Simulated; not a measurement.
# One crystal, many levels of theory: ZrSeS (1T monolayer)

Wanted: a ladder of band gaps for ZrSeS (1T monolayer), cheapest first.

Method: density functionals, hybrids and G0W0, plane waves, PAW.

In doubt: masses and optical values from hybrid runs of this build are listed as unsure (step 6), which bears on the screening that GW takes from such a start.

## 1. Starting point

The cell holds 3 atoms: 1 Zr, 1 S and 1 Se. Its edges and angles: a = 3.659 Å, b = 3.659 Å, c = 29.300 Å, α = 90.0°, β = 90.0°, γ = 120.0°. Vacuum lies along c.

The structure was relaxed with PBEsol-D3(BJ). The runs that relaxed it are not among those shown. The Coulomb interaction is cut off across the vacuum.

## 2. PBEsol on the 6×6×1 mesh

The cheap functional maps the bands first; the places of the edges decide which points the dearer methods must see.

This step: DFT, PBEsol, plane waves, PAW; PAW set soft_1.

The input, input.yaml:

```yaml
crystal:
  lattice:
    - [3.6593573383, 0.0, 0.0]
    - [-1.8296786691, 3.1690964165, 0.0]
    - [0.0, 0.0, 29.3]
  atoms:
    - { symbol: Zr, position: [0.0, 0.0, 0.5040605163] }
    - { symbol: S, position: [0.3333333333, 0.6666666667, 0.5518313678] }
    - { symbol: Se, position: [0.6666666667, 0.3333333333, 0.4481686322] }
  periodic: [true, true, false]
kpoints:
  mp_grid: { grid: [6, 6, 1] }
  band_path:
    path:
      - [0, 0, 0]
      - [0.5, 0, 0]
      - [0.3333333333333, 0.3333333333333, 0]
      - [0, 0, 0]
    npoints: 10
hamiltonian:
  xc: pbesol
  pseudopotentials: { kind: paw, paw: { folder: soft_1 }, xc_functional: pbe }
scf:
  occupations: { method: fermi_dirac, width: 0.02 }
  n_extra_bands: 5
output:
  eigenvalues: true
  write_density: true
  write_potential: true
  elf: true
  volumetric_format: npy
```

Launch:

```console
$ dft run input.yaml --threads 4 --pin off --max-ram 17510MiB --backend cpu --events-out ev --progress --plain --runs-dir out
```

Numbers of over 12 decimals in the logs are rounded to 6 here.

The program printed:

```text
scf.n_extra_bands = 5 over 17 filled bands (N_el = 34.0): the run solves 22 bands
Engine: dft, aarch64-unknown-linux-gnu
Pseudopotentials: kind: paw
Pseudopotential: Zr, paw, valence charge 12, recommended cutoff 420 eV (normal), soft_1/Zr.paw
Pseudopotential: S, paw, valence charge 6, recommended cutoff 420 eV (normal), soft_1/S.paw
Pseudopotential: Se, paw, valence charge 16, recommended cutoff 420 eV (normal), soft_1/Se.paw
Functional definition: PBEsol
  exchange = pbesol_x
  correlation = pbesol_c
Crystal: 3 atoms, lattice volume = 339.788 Å³
Basis set: ecut = 420 eV, 6577 PW (Γ)
Bands: 22, of which v1, the nominal top of the filled ones, is band 17 counted from 1 (16 counted from 0)
Symmetry: 6 space group operations
Space group: P3m1 (ITA 156), of the structure as read, at distance tolerance 7.0e-5 Å
k-points: 7 of 36 (time reversal used)
Non-local potential: Zr, projectors of the file, l = 0: 3, l = 1: 2, l = 2: 2, l = 3: 1
Non-local potential: S, projectors of the file, l = 0: 2, l = 1: 2, l = 2: 1
Non-local potential: Se, projectors of the file, l = 0: 2, l = 1: 2, l = 2: 3, l = 3: 1
PAW form: soft (Blöchl's): semilocal exchange-correlation on the pseudo side does not see the compensation charge
PAW frozen core: Zr, regenerated for the run's functional, and the local potential with it (the file was generated under x = pbe(κ = 0.804, μ = 0.219515), c = pbe(β = 0.066725))
PAW frozen core: S, regenerated for the run's functional, and the local potential with it (the file was generated under x = pbe(κ = 0.804, μ = 0.219515), c = pbe(β = 0.066725))
PAW frozen core: Se, regenerated for the run's functional, and the local potential with it (the file was generated under x = pbe(κ = 0.804, μ = 0.219515), c = pbe(β = 0.066725))
PAW one-centre angular grid: Zr, 590 points (default); XC on 64 Gauss nodes
PAW one-centre angular grid: S, 110 points (default); XC on 64 Gauss nodes
PAW one-centre angular grid: Se, 590 points (default); XC on 64 Gauss nodes
Initial density: superposition of atomic densities (neutral atoms: chi_scale 0, normalization atom)
Initial wavefunctions: pseudopotential atomic-orbital guess
Functional: x = pbesol(κ = 0.804, μ = 0.123457), c = pbesol(β = 0.046)
SCF iter   1: F=—  HF=-10442.729491 eV  |F-HF|=—  |Δ(HF+E_count)|=         —  Δρ=1.95e-2  dr2=2.02e0  ethr=3.10e-3  ⟨swp⟩=16.0  Hψ=1303  notcnv=0
preconditioner: auto → none  [insulator: Δε(μ)=1.101 eV  Ē_g=8.746 eV  σ=0.020 eV  W_gap=1.00  n_scr=16 (ndim 8)  ℏωp=8.1 eV  f_vac=0.759  D(μ)=0.00/eV (n_scr^D=0)  ε∞_Penn≈1.8]
SCF iter   2: F=—  HF=-10442.135035 eV  |F-HF|=—  |Δ(HF+E_count)|=   5.94e-1  Δρ=8.69e-3  dr2=3.20e-1  ethr=3.10e-3  ⟨swp⟩=4.9  Hψ=464  notcnv=0  defer=6
SCF iter   3: F=—  HF=-10442.142024 eV  |F-HF|=—  |Δ(HF+E_count)|=   6.99e-3  Δρ=5.44e-3  dr2=4.62e-1  ethr=9.40e-4  ⟨swp⟩=4.3  Hψ=328  notcnv=0  defer=6
SCF iter   4: F=—  HF=-10442.094595 eV  |F-HF|=—  |Δ(HF+E_count)|=   4.74e-2  Δρ=3.30e-3  dr2=1.30e-1  ethr=9.40e-4  ⟨swp⟩=4.0  Hψ=291  notcnv=0  defer=5
SCF iter   5: F=—  HF=-10442.080686 eV  |F-HF|=—  |Δ(HF+E_count)|=   1.39e-2  Δρ=1.80e-3  dr2=2.18e-2  ethr=3.82e-4  ⟨swp⟩=3.3  Hψ=279  notcnv=0  defer=5
SCF iter   6: F=—  HF=-10442.078974 eV  |F-HF|=—  |Δ(HF+E_count)|=   1.71e-3  Δρ=1.14e-3  dr2=7.21e-3  ethr=6.40e-5  ⟨swp⟩=2.3  Hψ=233  notcnv=0  defer=5
SCF iter   7: F=—  HF=-10442.078321 eV  |F-HF|=—  |Δ(HF+E_count)|=   6.53e-4  Δρ=4.22e-4  dr2=1.09e-3  ethr=2.12e-5  ⟨swp⟩=2.0  Hψ=210  notcnv=0  defer=5
SCF iter   8: F=—  HF=-10442.078231 eV  |F-HF|=—  |Δ(HF+E_count)|=   9.03e-5  Δρ=8.70e-5  dr2=5.47e-5  ethr=3.21e-6  ⟨swp⟩=2.6  Hψ=219  notcnv=0  defer=5
SCF iter   9: F=—  HF=-10442.078219 eV  |F-HF|=—  |Δ(HF+E_count)|=   1.20e-5  Δρ=1.88e-5  dr2=2.49e-6  ethr=1.61e-7  ⟨swp⟩=3.4  Hψ=325  notcnv=0  defer=5
SCF iter  10: F=-10442.078218 eV  HF=-10442.078218 eV  |F-HF|=6.01e-8  |Δ(HF+E_count)|=   6.43e-7  Δρ=3.90e-6  dr2=8.02e-8  ethr=2.94e-10  ⟨swp⟩=12.3  Hψ=840  notcnv=0
SCF 1 converged in 10 iterations: F = -10442.078218 eV  dr2 = 8.02e-8
[...]
NSCF: frozen V_eff on 31 k-points
WARN: The output density's exchange-correlation potential varies sharply where the density is thin. Do not read a vacuum level from v_tot or v_xc, or from such a field of the output density. On a cell that repeats whose density bears no net charge and no dipole along the vacuum's axis use v_es (v_loc + v_h of the components); under efield.dipole_correction with no amplitude use v_es + v_field, which holds any externa [...]
SCF converged after 10 iterations
Free energy (F): -10442.078218 eV
Harris-Foulkes:  -10442.078218 eV  (|F-HF|=6.01e-8)
Internal energy: -10442.078218 eV  (E = F + TS)
E sigma→0 (E₀):  -10442.078218 eV
Entropy (-TS):   -0.000000 eV (-0.000 meV/atom)
Fermi energy:    -5.483091 eV
--- Per-component energies (eV) ---
  E_band       = -1003.073574
  E_kinetic    = 533.228186
  E_local      = -56538.229396  (includes V_loc(G=0)·N_el)
  E_nonlocal   = -243.685250
  E_hartree    = 27947.788412
  E_xc         = -327.027622
  E_vxc        = -356.196923  (∫ρ·V_xc dr)
  E_paw        = -5587.953793  (= ΣΔE_a)
  E_vpaw       = -293.756848  (= ΣTr[D̂ρ^β])
  E_aug_tail   = -0.000401  (compensation charges beyond the density's cutoff)
  E_ewald      = 23772.565524
  E_core_change = 1.236122  (= ΣΔE_core)
  E_smearing   = -0.000000  (= −TS)
  E_closure    = 0.000000  (closes the sum)
  Σ components = -10442.078218   (vs F -10442.078218, Δ=0.00e0)
--- Band table (eV; the first three rows and the last of 7) ---
  k-point 0: bands = [... 13 lower, -8.6721, -7.0630, -5.7193, -5.7193, -4.5540, -4.5540, -3.8141, -0.9292, ... 1 higher]
  k-point 1: bands = [... 13 lower, -8.5471, -7.4106, -6.5762, -6.3989, -4.5908, -3.7391, -3.3582, -1.7927, ... 1 higher]
  k-point 2: bands = [... 13 lower, -8.6226, -8.4787, -6.9867, -6.7913, -5.0547, -3.0426, -2.8174, -1.0183, ... 1 higher]
  k-point 6: bands = [... 13 lower, -9.2989, -8.1090, -7.8805, -7.8142, -3.7328, -3.2432, -3.0109, -1.0001, ... 1 higher]
```

The job ended after 6.8 s (4 threads of Arm Neoverse V1, shared host; peak memory 0.54 GiB; 22 s of CPU time).

Numbers from this step:

```yaml
filled_bands: 17
gap: 0.4806 eV
valence_top_at: Γ
conduction_bottom_at: M
least_direct_gap: 1.165 eV
cell_height: 29.30 Å
thickness_between_outer_atoms: 3.037 Å
ionisation_potential_top_face: 5.697 eV
electron_affinity_top_face: 5.217 eV
```

The gap is indirect, with the least direct gap 0.68 eV higher.

## 3. PBEsol+SOC on the 6×6×1 mesh

Spin-orbit coupling can split or shift the edges; a non-collinear run measures by how much.

This step: DFT, PBEsol with spin-orbit coupling, plane waves, PAW; PAW set soft_1.

The input, input.yaml:

```yaml
crystal:
  lattice:
    - [3.6593573383, 0.0, 0.0]
    - [-1.8296786691, 3.1690964165, 0.0]
    - [0.0, 0.0, 29.3]
  atoms:
    - { symbol: Zr, position: [0.0, 0.0, 0.5040605163] }
    - { symbol: S, position: [0.3333333333, 0.6666666667, 0.5518313678] }
    - { symbol: Se, position: [0.6666666667, 0.3333333333, 0.4481686322] }
  periodic: [true, true, false]
kpoints:
  mp_grid: { grid: [6, 6, 1] }
  band_path:
    path: [[0.0, 0.0, 0.0], [0.5, 0.0, 0.0], [0.3333333333, 0.3333333333, 0.0]]
    npoints: 1
hamiltonian:
  xc: pbesol
  pseudopotentials: { kind: paw_fr, paw: { folder: soft_1 }, xc_functional: pbe }
scf:
  occupations: { method: fermi_dirac, width: 0.02 }
  n_extra_bands: 10
magnetization:
  noncollinear: true
  spin_orbit: true
output:
  eigenvalues: true
```

The program printed:

```text
[...]
non-collinear run that drives no moment, with spin-orbit: no starting moment large enough to seed its density (crystal.atoms[].spin), no starting occupations that ask for one, no magnetisation constraint and no magnetic field, so the semilocal B_xc is pinned to zero
Crystal: 3 atoms, lattice volume = 339.788 Å³
Basis set: ecut = 420 eV, 6577 PW (Γ)
Bands: 44, of which v1, the nominal top of the filled ones, is band 34 counted from 1 (33 counted from 0)
Symmetry: 6 space group operations + 6 with time reversal
[...]
k-points: 7 of 36 (time reversal used)
Projection manifold: j_resolved (fully-relativistic pseudo-atomic orbitals)
[...]
SCF iter   1: F=—  HF=-10443.732423 eV  |F-HF|=—  |Δ(HF+E_count)|=         —  Δρ=1.95e-2  dr2=2.02e0  dr2_m=0.00e0 (ungated)  ethr=3.10e-3  |M|=0.00e0 ∫|m|=0.00e0 μB  |m|>n=0.0e0 m-floor=0.0e0 τ_xc=0.0e0  β_m=0.30  ⟨swp⟩=16.6  Hψ=2369  notcnv=0
[...]
SCF converged after 11 iterations
Magnetization: |M| = 0.0000 μB,  M = (+0.0000, +0.0000, +0.0000) μB
Absolute magnetization: 0.0000 μB (∫|m|)
  site 0: m = (+0.0000, +0.0000, +0.0000) μB, |m| = 0.0000 μB  (R = 1.05 Å)
  site 1: m = (+0.0000, +0.0000, +0.0000) μB, |m| = 0.0000 μB  (R = 1.05 Å)
  site 2: m = (+0.0000, +0.0000, +0.0000) μB, |m| = 0.0000 μB  (R = 1.10 Å)
Free energy (F): -10443.079608 eV
[...]
Internal energy: -10443.079604 eV  (E = F + TS)
E sigma→0 (E₀):  -10443.079606 eV
Entropy (-TS):   -0.000004 eV (-0.001 meV/atom)
Fermi energy:    -5.429986 eV
[...]
--- Band table (eV; the first three rows and the last of 7) ---
  k-point 0: bands = [... 30 lower, -5.8251, -5.8251, -5.6022, -5.6022, -4.5550, -4.5550, -4.5489, -4.5489, ... 6 higher]
  k-point 1: bands = [... 30 lower, -6.6871, -6.5237, -6.3800, -6.3445, -4.5907, -4.5859, -3.7408, -3.7367, ... 6 higher]
  k-point 2: bands = [... 30 lower, -7.0807, -6.9682, -6.7677, -6.7392, -5.0568, -5.0467, -3.0474, -3.0418, ... 6 higher]
  k-point 6: bands = [... 30 lower, -7.9473, -7.8652, -7.8032, -7.7614, -3.7355, -3.7276, -3.2764, -3.2025, ... 6 higher]
```

Run time: 17 s. Hardware: 4 threads; peak memory 1.4 GiB.

This step gave:

```yaml
gap: 0.3663 eV
valence_top_at: Γ
conduction_bottom_at: M
least_direct_gap: 1.047 eV
cell_height: 29.30 Å
thickness_between_outer_atoms: 3.037 Å
ionisation_potential_top_face: 5.582 eV
electron_affinity_top_face: 5.216 eV
```

The gap stands −0.11 eV against PBEsol.

## 4. HSE06 on the 6×6×1 mesh

The screened hybrid is the usual rung above semilocal functionals: a quarter of exact exchange, cut off beyond a few ångström.

This step: DFT, HSE06, plane waves, PAW; PAW set soft_1.

input.yaml, the sections that differ from step 3:

```yaml
hamiltonian:
  xc: hse06
  pseudopotentials: { kind: paw, paw: { folder: soft_1 } }
scf:
  occupations: { method: fixed }
  n_extra_bands: 5
# crystal, kpoints, output: as in step 3
# magnetization: removed
```

The program printed:

```text
[...]
davidson cushion auto → on  (no smearing: the cushion is to keep the highest requested band from converging to the state above it; pin scf.eigensolver.cushion to override)
Crystal: 3 atoms, lattice volume = 339.788 Å³
Basis set: ecut = 420 eV, 6577 PW (Γ)
Bands: 22, of which v1, the nominal top of the filled ones, is band 17 counted from 1 (16 counted from 0)
[... 1 set-up line as in the run before ...]
[...]
k-points: 7 of 36 (time reversal used)
[...]
k-point 0: bands = [... 13 lower, -9.5663, -7.7099, -6.2533, -6.2533, -4.2496, -4.2496, -3.4157, -0.6441, ... 1 higher]
  k-point 1: bands = [... 13 lower, -9.4406, -8.0467, -7.1951, -6.9354, -4.3054, -3.3966, -2.9580, -1.4677, ... 1 higher]
  k-point 2: bands = [... 13 lower, -9.4353, -9.3704, -7.6577, -7.4269, -4.8120, -2.5829, -2.3457, -0.6459, ... 1 higher]
  k-point 6: bands = [... 13 lower, -10.1679, -8.9316, -8.6363, -8.6114, -3.3178, -2.8315, -2.5503, -0.6348, ... 1 higher]
  the weakly bound empty levels are not read free of the cell's end (exact_exchange)
[key lines of the parts left out:]
Free energy (F): -10563.980364 eV
Fermi energy:    -6.253344 eV
```

It took 91 s on 4 threads; peak memory 4.8 GiB.

Numbers from this step:

```
gap                             : 1.229 eV
valence top at                  : Γ
conduction bottom at            : M
least direct gap                : 2.004 eV
ionisation potential (top face) : 6.214 eV
electron affinity (top face)    : 4.985 eV
```

The gap stands +0.75 eV against PBEsol.

## 5. G0W0@PBEsol, 6×6×1 mesh, 501 empty bands, screening to 75 eV, PAW set soft_1 files

G0W0 replaces the xc potential by the self-energy, built once from these orbitals. Only a window of levels is corrected, while the sums run over the empty bands that the input names. This step takes PAW set soft_1 files.

This step: G0W0 on PBEsol, plane waves, PAW; PAW set soft_1.

The input, input.yaml:

```yaml
crystal:
  lattice:
    - [3.6593573383, 0.0, 0.0]
    - [-1.8296786691, 3.1690964165, 0.0]
    - [0.0, 0.0, 29.3]
  atoms:
    - { symbol: Zr, position: [0.0, 0.0, 0.5040605163] }
    - { symbol: S, position: [0.3333333333, 0.6666666667, 0.5518313678] }
    - { symbol: Se, position: [0.6666666667, 0.3333333333, 0.4481686322] }
  periodic: [true, true, false]
kpoints:
  mp_grid: { grid: [6, 6, 1] }
hamiltonian:
  xc: pbesol
  pseudopotentials: { kind: paw, paw: { folder: soft_1 }, xc_functional: pbe }
scf:
  occupations: { method: fixed }
  convergence: { dr2_threshold: 1.0e-10 }
gw:
  n_empty_bands: 501
  ecut_chi: 75.0
  qp_bands: [v2, c2]
  qp_kpoints: band_edges
  screening: { model: contour_deformation }
```

The program printed:

```text
[...]
Crystal: 3 atoms, lattice volume = 339.788 Å³
Basis set: ecut = 420 eV, 6577 PW (Γ)
Bands: 21, of which v1, the nominal top of the filled ones, is band 17 counted from 1 (16 counted from 0)
[... 1 set-up line as in the run before ...]
[...]
k-points: 7 of 36 (time reversal used)
[...]
1    19     -3.7392   -11.1203    -4.8460   -16.6129  0.6663    -3.0569    -3.0925  root
[...]
6    16     -7.8805   -17.6052     2.3691   -14.9168  0.6382    -8.2070    -8.1997  root
     6    17     -7.8142   -17.5189     2.6790   -14.4179  0.6557    -8.2516    -8.2361  root
     6    18     -3.7328   -10.0263    -5.4153   -16.1336  0.6689    -2.9981    -3.0408  root
     6    19     -3.2432   -10.7293    -5.2285   -16.6177  0.6554    -2.5472    -2.5833  root
[key lines of the parts left out:]
SCF converged after 16 iterations
Free energy (F): -10442.078218 eV
Fermi energy:    -5.719306 eV
```

Run time: 7.5 min. Hardware: 4 threads; peak memory 5.3 GiB.

Numbers from this step:

```
bands summed                                 : 518
plane waves in the screening matrix          : 539
G0W0 gap on the mesh                         : 1.355 eV
k of the valence top                         : 0, 0, 0
k of the conduction bottom                   : 0, -0.5, 0
starting gap on the mesh                     : 0.4805 eV
least direct G0W0 gap on the computed points : 2.164 eV
```

The gap on the mesh goes from 0.48 eV to 1.36 eV, a correction of +0.88 eV. Between the two edge states, bare exchange in place of the xc potential would open the gap by 6.32 eV, and correlation takes back 5.45 eV.

## 6. G0W0@HSE06, 6×6×1 mesh, 232 empty bands, screening to 45 eV, PAW set soft_1 files

The same correction from a different start measures what one shot leaves open. Bands and cutoff are not those of the step before, so part of the change comes from them.

This step: G0W0 on HSE06, plane waves, PAW; PAW set soft_1.

input.yaml, the sections that differ from step 5:

```yaml
hamiltonian:
  xc: hse06
  pseudopotentials: { kind: paw, paw: { folder: soft_1 } }
scf:
  occupations: { method: fixed }
gw:
  n_empty_bands: 232
  ecut_chi: 45
  qp_bands: [v2, c2]
  qp_kpoints: band_edges
  screening: { model: contour_deformation }
# crystal, kpoints: as in step 5
```

The program printed:

```text
[...]
Crystal: 3 atoms, lattice volume = 339.788 Å³
Basis set: ecut = 420 eV, 6577 PW (Γ)
Bands: 21, of which v1, the nominal top of the filled ones, is band 17 counted from 1 (16 counted from 0)
[... 1 set-up line as in the run before ...]
[...]
k-points: 7 of 36 (time reversal used)
[...]
1    18     -4.3054    -9.9296    -4.0000   -14.5955  0.7493    -3.6240    -3.6394  root
     1    19     -3.3965   -10.5977    -4.3357   -15.6160  0.7341    -2.6945    -2.7139  root
[...]
6    16     -8.6363   -17.6220     2.2517   -15.4434  0.7173    -8.5633    -8.5631  root
     6    17     -8.6114   -17.5853     2.4993   -15.1104  0.7214    -8.5870    -8.5869  root
     6    18     -3.3177    -9.6371    -4.7059   -14.9668  0.7352    -2.6771    -2.6939  root
     6    19     -2.8315   -10.3662    -4.5295   -15.5564  0.7221    -2.1549    -2.1707  root
[key lines of the parts left out:]
Free energy (F): -10563.980364 eV
Fermi energy:    -6.253329 eV
```

Run time: 5.6 min. Hardware: 4 threads; peak memory 4.8 GiB; 21 min of CPU time.

This step gave:

| Item | Value |
| --- | --- |
| bands summed | 249 |
| plane waves in the screening matrix | 201 |
| G0W0 gap on the mesh | 1.757 eV |
| k of the valence top | 0, 0, 0 |
| k of the conduction bottom | 0, -0.5, 0 |
| starting gap on the mesh | 1.229 eV |
| least direct G0W0 gap on the computed points | 2.588 eV |

Against the run with 6×6×1 mesh, 501 empty bands, screening to 75 eV, PAW set soft_1 files on PBEsol, the gap moves by +0.40 eV, while the start moved by +0.75 eV.

## 7. All levels together

Times are wall times on 4 threads of Arm Neoverse V1, shared host, good to a factor of about two. G0W0 rows are gaps on the mesh, lowered by the amount that the mesh misses the start's edges, a rough step that assumes the same correction there, and left as they are where G0W0 moved an edge. Each GW time includes its own self-consistent start, and the row with a band path holds that path's cost.

| level | mesh | empty bands, cutoff | gap (eV) | least direct gap (eV) | time |
| --- | --- | --- | --- | --- | --- |
| PBEsol | 6×6×1 | - | 0.48 | 1.17 | 6.8 s |
| PBEsol+SOC | 6×6×1 | - | 0.37 | 1.05 | 17 s |
| HSE06 | 6×6×1 | - | 1.23 | 2.00 | 91 s |
| G0W0@PBEsol | 6×6×1 | 501, 75 eV | 1.36 | - | 7.5 min |
| G0W0@HSE06 | 6×6×1 | 232, 45 eV | 1.76 | - | 5.6 min |

## 8. Outcome

| Quantity | Value |
| --- | --- |
| PBEsol | 0.48 eV |
| PBEsol+SOC | 0.37 eV |
| HSE06 | 1.23 eV |
| G0W0@PBEsol | 1.36 eV (518 bands) |
| G0W0@HSE06 | 1.76 eV (249 bands) |
| how G0W0 is read | gap on the mesh, lowered by the amount that the mesh misses the start's edges, a rough step that assumes the same correction there |
| known limits | not at the basis limit; coarse mesh for a sheet; no spin-orbit coupling |

**Reading.** The lowest rung within 0.25 eV of G0W0@PBEsol is HSE06 (1.23 eV), though that yardstick moves with the start of G0W0. Of the functionals, HSE06 lies nearest G0W0@PBEsol (−0.13 eV), at 0.20 times its time. The G0W0 values span 0.40 eV over their starting points, which themselves span 0.75 eV; the highest and lowest are at different counts of bands, so the spread is not like for like. Spin-orbit coupling changes the PBEsol gap by −0.11 eV; only rows marked SOC hold it. The G0W0 rows differ in bands and cutoff, so their differences hold a basis part of either sign. Bands and cutoff are finite, so the gap is not at the basis limit. The miss can reach some tenths of an eV and take either sign; the mesh is an error of its own. The mesh in the plane is coarse for a sheet; gap and any exciton binding can still move on denser ones.

[Paths, hosts, dates, memory and timing lines, banners, echoed tables and standing remarks are left out of the program output.]

[Logs are printed without paths, hosts, clocks, repeated set-up lines and the standing remarks that a program may print on its own settings, such as how far it seeks lower states.]

[Runs of the session that timed out or met a known fault of the program may be left out.]

[Cells called generated may have been cut or substituted from an entry of the Crystallography Open Database or the Materials Project.]

[Hosts, paths, dates, database ids (printed as entryN), source tags and the programs' standing remarks are cut or masked in the printed files.]
